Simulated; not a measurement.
# What other settings do to the phonons of PtC (model cell, started as rocksalt type)

Wanted: the effect of changed and faulty phonon settings on PtC (model cell, started as rocksalt type).

Calculated with an electronic-structure code; DFT PBEsol, scalar-relativistic, plane waves, PAW.

The structure was built from a prototype and need not be the compound's stable phase.

### Step 1. The structure

It takes space group Fm-3m (No. 225, cubic). Conventional cell: a = 4.417 Å, b = 4.417 Å, c = 4.417 Å, α = 90.00°, β = 90.00°, γ = 90.00°. Nearest to Pt lie 6 C at 2.21 Å. Nearest to C lie 6 Pt at 2.21 Å. Farther neighbours are not listed.

### Step 2. Linear response at the zone centre

The cell comes from relaxations at this level that are not shown. The zone centre comes first: it holds the modes that light can see, as far as symmetry allows. No field response is asked, since the mesh shows no gap.

input.yaml reads:

```yaml
crystal:
  lattice:
    - [0.0, 2.2083183167, 2.2083183167]
    - [2.2083183167, 0.0, 2.2083183167]
    - [2.2083183167, 2.2083183167, 0.0]
  atoms:
    - { symbol: Pt, position: [0.0, 0.0, 0.0] }
    - { symbol: C, position: [0.5, 0.5, 0.5] }
kpoints:
  mp_grid: { grid: [16, 16, 16] }
hamiltonian:
  xc: pbesol
scf:
  occupations: { method: methfessel_paxton, width: 0.2 }
output:
  eigenvalues: true
phonons:
  method: dfpt
```

Started as:

```bash
$ dft run input.yaml --threads 4 --pin off --max-ram 7168MiB --backend cpu --events-out ev --progress --plain --runs-dir out
```

Numbers of over 12 decimals in the logs are rounded to 6 here.

The program printed:

```text
Engine: dft, aarch64-unknown-linux-gnu
Pseudopotentials: kind: paw
Pseudopotential: Pt, paw, valence charge 18, recommended cutoff 420 eV (normal), Pt.paw
Pseudopotential: C, paw, valence charge 4, recommended cutoff 420 eV (normal), C.paw
Functional definition: PBEsol
  exchange = pbesol_x
  correlation = pbesol_c
Crystal: 2 atoms, lattice volume = 21.538 Å³
Basis set: ecut = 420 eV, 411 PW (Γ), exchange–correlation on 48×48×48 points (8 copies of the dense FFT grid, shifted against one another)
Bands: 15, of which v1, the nominal top of the filled ones, is band 11 counted from 1 (10 counted from 0)
Symmetry: 48 space group operations
k-points: 349 of 4096 (irreducible under 8 space group operations, time reversal used)
Non-local potential: Pt, projectors of the file, l = 0: 3, l = 1: 2, l = 2: 2, l = 3: 1
Non-local potential: C, projectors of the file, l = 0: 2, l = 1: 2, l = 2: 1
PAW form: soft (Blöchl's): semilocal exchange-correlation on the pseudo side does not see the compensation charge
PAW frozen core: Pt, regenerated for the run's functional, and the local potential with it (the file was generated under x = pbe(κ = 0.804, μ = 0.219515), c = pbe(β = 0.066725))
PAW frozen core: C, regenerated for the run's functional, and the local potential with it (the file was generated under x = pbe(κ = 0.804, μ = 0.219515), c = pbe(β = 0.066725))
PAW one-centre angular grid: Pt, 590 points (default); XC on 64 Gauss nodes
PAW one-centre angular grid: C, 110 points (default); XC on 64 Gauss nodes
Initial density: superposition of atomic densities (neutral atoms: chi_scale 0, normalization atom), corrected by the library's trained network
Initial wavefunctions: pseudopotential atomic-orbital guess
Functional: x = pbesol(κ = 0.804, μ = 0.123457), c = pbesol(β = 0.046)
SCF iter   1: F=—  HF=-12627.701180 eV  |F-HF|=—  |Δ(HF+E_count)|=         —  Δρ=6.15e-3  dr2=5.46e-3  ethr=1.77e-3  ⟨swp⟩=4.1  Hψ=23359  notcnv=0
preconditioner: auto → none  [metal: Δε(μ)=0.054 eV  Ē_g=11.429 eV  σ=0.200 eV  W_gap=0.23  n_scr=8 (ndim 8)  ℏωp=29.9 eV  f_vac=0.000  D(μ)=0.79/eV (n_scr^D=8)  sad-step TF]
SCF iter   2: F=—  HF=-12627.700994 eV  |F-HF|=—  |Δ(HF+E_count)|=   1.86e-4  S|Δr|=    0.00e0  Δρ=3.58e-3  dr2=2.09e-3  ethr=2.48e-5  ⟨swp⟩=2.2  Hψ=9908  notcnv=0
SCF iter   3: F=—  HF=-12627.700333 eV  |F-HF|=—  |Δ(HF+E_count)|=   6.61e-4  S|Δr|=    0.00e0  Δρ=4.13e-4  dr2=2.57e-5  ethr=9.51e-6  ⟨swp⟩=2.0  Hψ=7505  notcnv=0
SCF iter   4: F=—  HF=-12627.700325 eV  |F-HF|=—  |Δ(HF+E_count)|=   8.72e-6  S|Δr|=    0.00e0  Δρ=7.75e-5  dr2=6.41e-7  ethr=1.17e-7  ⟨swp⟩=2.1  Hψ=7590  notcnv=0
SCF iter   5: F=—  HF=-12627.700322 eV  |F-HF|=—  |Δ(HF+E_count)|=   2.84e-6  S|Δr|=    0.00e0  Δρ=9.30e-6  dr2=1.11e-8  ethr=2.92e-9  ⟨swp⟩=2.2  Hψ=9000  notcnv=0
SCF iter   6: F=—  HF=-12627.700322 eV  |F-HF|=—  |Δ(HF+E_count)|=   2.82e-9  S|Δr|=    0.00e0  Δρ=1.06e-6  dr2=1.02e-10  ethr=5.03e-11  ⟨swp⟩=2.8  Hψ=9077  notcnv=0
SCF iter   7: F=-12627.700322 eV  HF=-12627.700322 eV  |F-HF|=3.64e-12  |Δ(HF+E_count)|=  1.82e-12  S|Δr|=    0.00e0  Δρ=7.17e-8  dr2=5.35e-13  ethr=1.00e-12  ⟨swp⟩=5.3  Hψ=21079  notcnv=0
SCF 1 converged in 7 iterations: F = -12627.700322 eV  dr2 = 5.35e-13
  greatest PAW one-centre occupation: 1.000 electrons in one spin orbital (limit 2), on the Pt atom at site 0 (counted from 0), in its partial waves of l = 0
DFPT response loops at Γ: preconditioner auto → Kerker (q_TF=auto, 2.738 Å⁻¹) (partly filled bands, converged f_vac=0.000); β = 1.00, the filter's whole step (`scf.mixing.beta` (0.50) is not read by the response loops under this deck's `scf.mixing.preconditioner`; to damp them name `kerker` or `kerker_dos`, under which they read `scf.mixing.beta`, and type it under 1.00, their step now; both keys bind the ground state too); Broyden in place of MSR1
SCF converged after 7 iterations
Stability not checked: this state was not tested for a lower state beside it, because cold or Methfessel-Paxton smearing, or corrected tetrahedra, fill the levels in a way that the test cannot read (fill_not_monotonic; see scf.lower_state_search)
Free energy (F): -12627.700322 eV
Harris-Foulkes:  -12627.700322 eV  (|F-HF|=3.64e-12)
Internal energy: -12627.702659 eV  (E = F + TS)
E sigma→0 (E₀):  -12627.700906 eV
Entropy (-TS):   0.002337 eV (1.168 meV/atom)
Fermi energy:    20.211744 eV
--- Per-component energies (eV) ---
  E_band       = -149.520598
  E_kinetic    = 723.682146
  E_local      = -1687.117283  (includes V_loc(G=0)·N_el)
  E_nonlocal   = 229.738965
  E_hartree    = 621.087471
  E_xc         = -307.337820
  E_vxc        = -360.857173  (∫ρ·V_xc dr)
  E_paw        = -9411.077919  (= ΣΔE_a)
  E_vpaw       = -297.142422  (= ΣTr[D̂ρ^β])
  E_aug_tail   = 0.000252  (compensation charges beyond the density's cutoff)
  E_ewald      = -2796.986553
  E_core_change = 0.308082  (= ΣΔE_core)
  E_smearing   = 0.002337  (= −TS)
  E_closure    = 0.000000  (closes the sum)
  Σ components = -12627.700322   (vs F -12627.700322, Δ=0.00e0)
--- Band table (eV; the first three rows and the last of 349) ---
  k-point 0: bands = [... 7 lower, 15.7870, 16.5033, 16.5033, 19.9577, 19.9577, 19.9577, 26.5215, 32.2341]
  k-point 1: bands = [... 7 lower, 15.7935, 16.3125, 16.3125, 19.8397, 20.2874, 20.2874, 26.7458, 32.3428]
  k-point 2: bands = [... 7 lower, 15.5280, 16.2103, 16.2103, 19.5747, 21.0797, 21.0797, 27.3157, 32.5414]
  k-point 348: bands = [... 7 lower, 13.9877, 18.5327, 19.0499, 19.0499, 20.3722, 21.0129, 29.5238, 32.2750]
--- Phonons (Γ-DFPT): 2 representative perturbations + reference, on 349 of 4096 k-points (Σ response iterations 7) ---
  k mesh reduced under 8 symmetry operations, with k and −k counted as one. Each operation leaves every solved perturbation unchanged. A smaller set is not used because it would not reduce the number of displacements times k-points to solve
  ASR residual: 3.221e-5 → 0.000e0 eV/Å²; symmetrization residual: 9.923e-7 eV/Å²
  ASR residual per site (eV/Å²): 2.53e-5 3.22e-5
  Γ frequencies (cm⁻¹): -543.74 -543.74 -543.74 0.00 0.00 0.00
  non-analytic LO–TO correction: not included (Born effective charges unavailable; polar crystals: no LO–TO splitting at Γ)
```

Run time: 7.4 s. Hardware: 4 threads of Arm Neoverse V2, shared host; peak memory 0.59 GiB; 27 s of CPU time.

This step gave:

| Property | Result |
| --- | --- |
| volume per atom | 10.77 Å³ |
| gap on the k-mesh | 0 eV |
| sum-rule residual before enforcement | 3.22e-5 eV/Å² |
| point group | m-3m |
| highest optical mode at the zone centre (no LO-TO term) | -543.7 cm⁻¹ |
| lowest optical zone-centre mode | -543.7 cm⁻¹ |

Patterns of degenerate modes are one choice out of their space. The modes at Γ (shares of kinetic energy by element, %) (negative means imaginary):

| mode | frequency (cm⁻¹) | symmetry | Pt % | C % |
| --- | --- | --- | --- | --- |
| 1 | -543.7 | T1u | 6 | 94 |
| 2 | -543.7 | T1u | 6 | 94 |
| 3 | -543.7 | T1u | 6 | 94 |
| 4 | 0.0 | acoustic | 94 | 6 |
| 5 | 0.0 | acoustic | 94 | 6 |
| 6 | 0.0 | acoustic | 94 | 6 |

Displacements in mode 1 (-543.7 cm⁻¹), the largest set to 1:
```
Pt1 -0.06  0.00  0.00
C2   1.00  0.00  0.00
```

Before it was imposed, the acoustic sum rule was missed by 3.2e-5 eV/Å². Small misses are needed for a sound result but don't prove that mesh and cutoff are converged. The lowest optical mode is imaginary, 543.7i cm⁻¹, so the energy falls along it.

### Step 3. Phonons on a q mesh

Stability and thermal properties need the whole zone. Linear response on a 4×4×4 q mesh gives force constants as far as a supercell of that size would.

input.yaml, as its differences from that of step 2:

```diff
@@ -18 +18,8 @@
   method: dfpt
+  qmesh: [4, 4, 4]
+  temperatures: { t_max: 1000, t_step: 50 }
+  qpath:
+    path:
+      - [[0.0, 0.0, 0.0], [0.5, 0.0, 0.5], [0.625, 0.25, 0.625]]
+      - [[0.375, 0.375, 0.75], [0.0, 0.0, 0.0], [0.5, 0.5, 0.5], [0.5, 0.25, 0.75], [0.5, 0.0, 0.5]]
+    npoints: 10
```

The program printed:

```text
[...]
Crystal: 2 atoms, lattice volume = 21.538 Å³
Basis set: ecut = 420 eV, 411 PW (Γ), exchange–correlation on 48×48×48 points (8 copies of the dense FFT grid, shifted against one another)
Bands: 15, of which v1, the nominal top of the filled ones, is band 11 counted from 1 (10 counted from 0)
Symmetry: 48 space group operations
k-points: 145 of 4096
[...]
SCF iter   1: F=—  HF=-12627.701187 eV  |F-HF|=—  |Δ(HF+E_count)|=         —  Δρ=6.15e-3  dr2=5.46e-3  ethr=1.77e-3  ⟨swp⟩=4.1  Hψ=9697  notcnv=0
[...]
SCF iter   7: F=-12627.700322 eV  HF=-12627.700322 eV  |F-HF|=1.82e-12  |Δ(HF+E_count)|=  1.27e-11  S|Δr|=    0.00e0  Δρ=6.93e-8  dr2=5.06e-13  ethr=1.00e-12  ⟨swp⟩=5.4  Hψ=8774  notcnv=0
SCF 1 converged in 7 iterations: F = -12627.700322 eV  dr2 = 5.06e-13
[...]
iter 1 solved again at ethr=1.78e-8 eV; its pass at ethr=3.10e-3 eV (dr2=3.91e-6 eV) is discarded
SCF iter   1: F=—  HF=-12627.700324 eV  |F-HF|=—  |Δ(HF+E_count)|=         —  Δρ=2.84e-7  dr2=8.86e-12  ethr=1.78e-8  ⟨swp⟩=3.1  Hψ=16100  notcnv=0
eigensolver tolerance schedule: the retry pair's looser diagonalisation over-reported the residual by 440943.76 of it (diagonalisation noise at an unbounded share of the residual, at the tolerance the schedule requests for it); recorded, not acted on — ethr = c·dr2/N_el stays at c = 1.0e-1
[...]
SCF iter   2: F=—  HF=-12627.700322 eV  |F-HF|=—  |Δ(HF+E_count)|=   2.66e-6  S|Δr|=    0.00e0  Δρ=1.51e-7  dr2=1.88e-12  ethr=1.00e-12  ⟨swp⟩=6.3  Hψ=9406  notcnv=0
SCF iter   3: F=-12627.700322 eV  HF=-12627.700322 eV  |F-HF|=0.00e0  |Δ(HF+E_count)|=  1.82e-12  S|Δr|=    0.00e0  Δρ=8.99e-8  dr2=6.39e-13  ethr=1.00e-12  ⟨swp⟩=1.0  Hψ=4934  notcnv=0
SCF 2 converged in 3 iterations: F = -12627.700322 eV  dr2 = 6.39e-13
phonons: the bands overlap, so this run is a metal and interpolates without the dipole-dipole term. If the crystal is really an insulator or semiconductor, its LO-TO splitting is missing
NSCF: frozen V_eff on 145 k-points
[...]
DFPT response loops at q = (0, 0, 0) (fractional): preconditioner auto → Kerker (q_TF=auto, 2.738 Å⁻¹) (partly filled bands, converged f_vac=0.000); β = 1.00, the filter's whole step (`scf.mixing.beta` (0.50) is not read by the response loops under this deck's `scf.mixing.preconditioner`; to damp them name `kerker` or `kerker_dos`, under which they read `scf.mixing.beta`, and type it under 1.00, their step now; both keys bind the ground state too); Broyden in place of MSR1
[...]
SCF converged after 7 iterations
[...]
Free energy (F): -12627.700322 eV
[...]
Internal energy: -12627.702659 eV  (E = F + TS)
E sigma→0 (E₀):  -12627.700906 eV
Entropy (-TS):   0.002337 eV (1.168 meV/atom)
Fermi energy:    20.211744 eV
[...]
--- Band table (eV; the first three rows and the last of 145) ---
  k-point 0: bands = [... 7 lower, 15.7870, 16.5033, 16.5033, 19.9577, 19.9577, 19.9577, 26.5215, 32.2341]
  k-point 1: bands = [... 7 lower, 15.7935, 16.3125, 16.3125, 19.8397, 20.2874, 20.2874, 26.7458, 32.3428]
  k-point 2: bands = [... 7 lower, 15.5280, 16.2103, 16.2103, 19.5747, 21.0797, 21.0797, 27.3157, 32.5414]
  k-point 144: bands = [... 7 lower, 13.9877, 18.5327, 19.0499, 19.0499, 20.3722, 21.0129, 29.5238, 32.2750]
--- Phonons (Γ-DFPT): 2 representative perturbations + reference (Σ response iterations 7) ---
  ASR residual: 2.867e-5 → 0.000e0 eV/Å²; symmetrization residual: 1.847e-6 eV/Å²
  ASR residual per site (eV/Å²): 1.57e-5 2.87e-5
  Γ frequencies (cm⁻¹): -543.74 -543.74 -543.74 0.00 0.00 0.00
--- Phonons (arbitrary-q DFPT): 8 irreducible q on the 4×4×4 mesh ---
  q = [0.0000, 0.0000, 0.0000] (star 1, of the zone-centre solve; hermiticity 3.00e-7, symmetrization 2.50e-12): -543.74 -543.74 -543.74 -0.00 0.00 0.00
  q = [0.0000, 0.0000, 0.2500] (star 8, 2 solved perturbations on 2176 of 4096 k-point pairs; hermiticity 1.49e-6, symmetrization 1.00e-12): -141.87 39.61 39.61 186.18 264.44 264.44
[...]
q = [0.0000, 0.2500, 0.2500] (star 6, 4 solved perturbations in 3616 linear systems a pass and spin channel, the states on 1160 of 4096 k-point pairs; hermiticity 2.83e-7, symmetrization 1.29e-13): -511.96 -511.96 31.24 31.24 94.09 407.58
[...]
sum rule: each row above includes the acoustic sum rule's correction from the zone centre's row sums; it moved no ω² by more than (0.81 cm⁻¹)²
  mesh force constants: q→R imaginary residual 1.13e-17; ASR residual 2.867e-5 → 0.000e0 eV/Å²; symmetrization residual 5.329e-15 eV/Å²
  interpolated dispersion: 62 rows × 6 modes
  density of states and harmonic sums: on the 24×24×24 q-mesh, interpolated from the force constants of a 4×4×4 supercell (no non-analytic term)
  largest difference from the sums on the solved wave vectors: F 8.39e-2 eV, S 1.34e-4 and C_V 5.01e-5 eV/K
  zero-point energy: 0.053147 eV/cell   skipped modes (ω ≤ 0): 708, of them read as no rigid motion or as one in doubt: 705 (1.598e0 modes/cell left out, lowest -543.74 cm⁻¹)   left out of the sums: 2.66e-1 of the cell's modes: C_V's classical limit lies that fraction below 3 k_B per atom; for a crystal, a wire or a layer, F and S can be off by more, and a phonons.interpolated_qmesh denser along its periods is the remedy for the sampling
```

The job ended after 4.1 min (4 threads; peak memory 3.2 GiB; 16 min of CPU time).

Numbers from this step:

| Quantity | Value |
| --- | --- |
| sum-rule residual before enforcement | 2.87e-5 eV/Å² |
| lowest frequency on the path | -543.7 cm⁻¹ |
| highest frequency on the path or at a solved wavevector | 497.6 cm⁻¹ |
| lowest mode on the q mesh (acoustic modes at Γ apart) | -543.7 cm⁻¹ |

Frequencies (cm⁻¹) solved at each irreducible wavevector; negative means imaginary. Frequencies by wavevector, by row:

| q in reciprocal lattice units | star | mode 1 | mode 2 | mode 3 | mode 4 | mode 5 | mode 6 |
| --- | --- | --- | --- | --- | --- | --- | --- |
| 0 0 0 | 1 | -543.7 | -543.7 | -543.7 | 0 | 0 | 0 |
| 0 0 0.25 | 8 | -141.9 | 39.6 | 39.6 | 186.2 | 264.4 | 264.4 |
| 0 0 -0.5 | 4 | 100.1 | 100.1 | 122.8 | 430.1 | 430.1 | 473.1 |
| 0 0.25 0.25 | 6 | -512 | -512 | 31.2 | 31.2 | 94.1 | 407.6 |
| 0 0.25 -0.5 | 24 | 56.1 | 77.1 | 87 | 240.8 | 323.6 | 331.3 |
| 0 0.25 -0.25 | 12 | -413.9 | 66 | 84.6 | 93.5 | 408.8 | 440.8 |
| 0 -0.5 -0.5 | 3 | -478.7 | -478.7 | -409.8 | -52.6 | -52.6 | 194.6 |
| 0.25 -0.5 -0.25 | 6 | -427 | -427 | 42.9 | 79.3 | 79.3 | 416.7 |

Symmetry leaves 8 wavevectors to solve. The lowest mode among them, the acoustic zeros apart, lies at Γ and is imaginary, 543.7i cm⁻¹, so the energy falls along it.

(Part 1 of 2 ends here.)

[Logs are printed without paths, hosts, clocks, repeated set-up lines and the standing remarks that a program may print on its own settings, such as how far it seeks lower states.]

[Hosts, paths, dates, database ids (printed as entryN), source tags and the programs' standing remarks are cut or masked in the printed files.]
